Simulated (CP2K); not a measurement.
Consider 4-formylpyridine at its PBE geometry (Å).

```xyz
13

O     2.8425    0.9886    0.0518
C     2.1454   -0.0114   -0.0452
C     0.6618    0.0034   -0.0191
C    -0.0564   -1.1942   -0.1065
C    -1.4519   -1.1395   -0.0650
N    -2.1439    0.0061    0.0512
C    -1.4388    1.1521    0.1300
C    -0.0473    1.2057    0.1005
H     2.6072   -1.0229   -0.1587
H     0.4629   -2.1494   -0.2019
H    -2.0468   -2.0538   -0.1272
H    -2.0290    2.0668    0.2220
H     0.4945    2.1485    0.1682
```

Method: CP2K XAS_TDP, all-electron GAPW, PBEh(45%), aug-cc-pVDZ, TDA, no relativity.

Q: Predict the bright core excitations at the C K edge.

Leading lines: C2 281.40 eV, C3 280.94 eV, C4 280.95 eV and C5 281.62 eV. The leading line of an atom is its first one with 35 % of the strongest within 2.5 eV of its lowest line over the strength cut. 

The first six lines of each atom computed with a strength over 0.0015:

```csv
atom,energy (eV),states,"strength, one atom"
"C2 (bonded to C, O and H)",281.40,1,0.0603
,286.34,1,0.0082
,286.70,1,0.0030
,286.81,1,0.0176
,287.86,1,0.0019
,288.15,1,0.0017
C3 (bonded to 3 C),280.94,1,0.0355
,283.61,1,0.0050
,284.21,1,0.0177
,287.02,1,0.0031
,287.55,1,0.0035
,287.93,1,0.0070
C4 (bonded to 2 C and H),280.95,1,0.0461
,282.72,1,0.0068
,284.74,1,0.0138
,285.95,1,0.0031
,286.54,1,0.0020
,286.64,1,0.0022
"C5 (bonded to C, N and H)",281.62,1,0.0507
,283.20,1,0.0061
,285.43,1,0.0119
,286.03,1,0.0024
,286.52,1,0.0038
,287.06,1,0.0054
```

Lines are vertical, at one geometry, with no vibrational structure. Without a correction of the core level, line positions, and the gaps between valence and Rydberg lines, follow the share of exact exchange. At this level such K lines come out 3 to 6 eV under measured ones. Atoms with the same bonds but other surroundings in this conformer are left out. These values hold no scalar relativity, about 0.1 eV for C 1s. Rydberg lines, and the discretised continuum above threshold, depend on the basis and the box.

The run (CP2K, core-level spectrum, PBEh(45%), all-electron, C6H5NO, 13 atoms, basis aug-cc-pVDZ) took 2 min on 2 threads of Arm Neoverse V1, shared host.

[Banner, clock and machine lines of the logs are left out without a mark of their own.]

[Logs are printed without paths, hosts, clocks, repeated set-up lines and the standing remarks that a program may print on its own settings, such as how far it seeks lower states.]

[Hosts, paths, dates, database ids (printed as entryN), source tags and the programs' standing remarks are cut or masked in the printed files.]
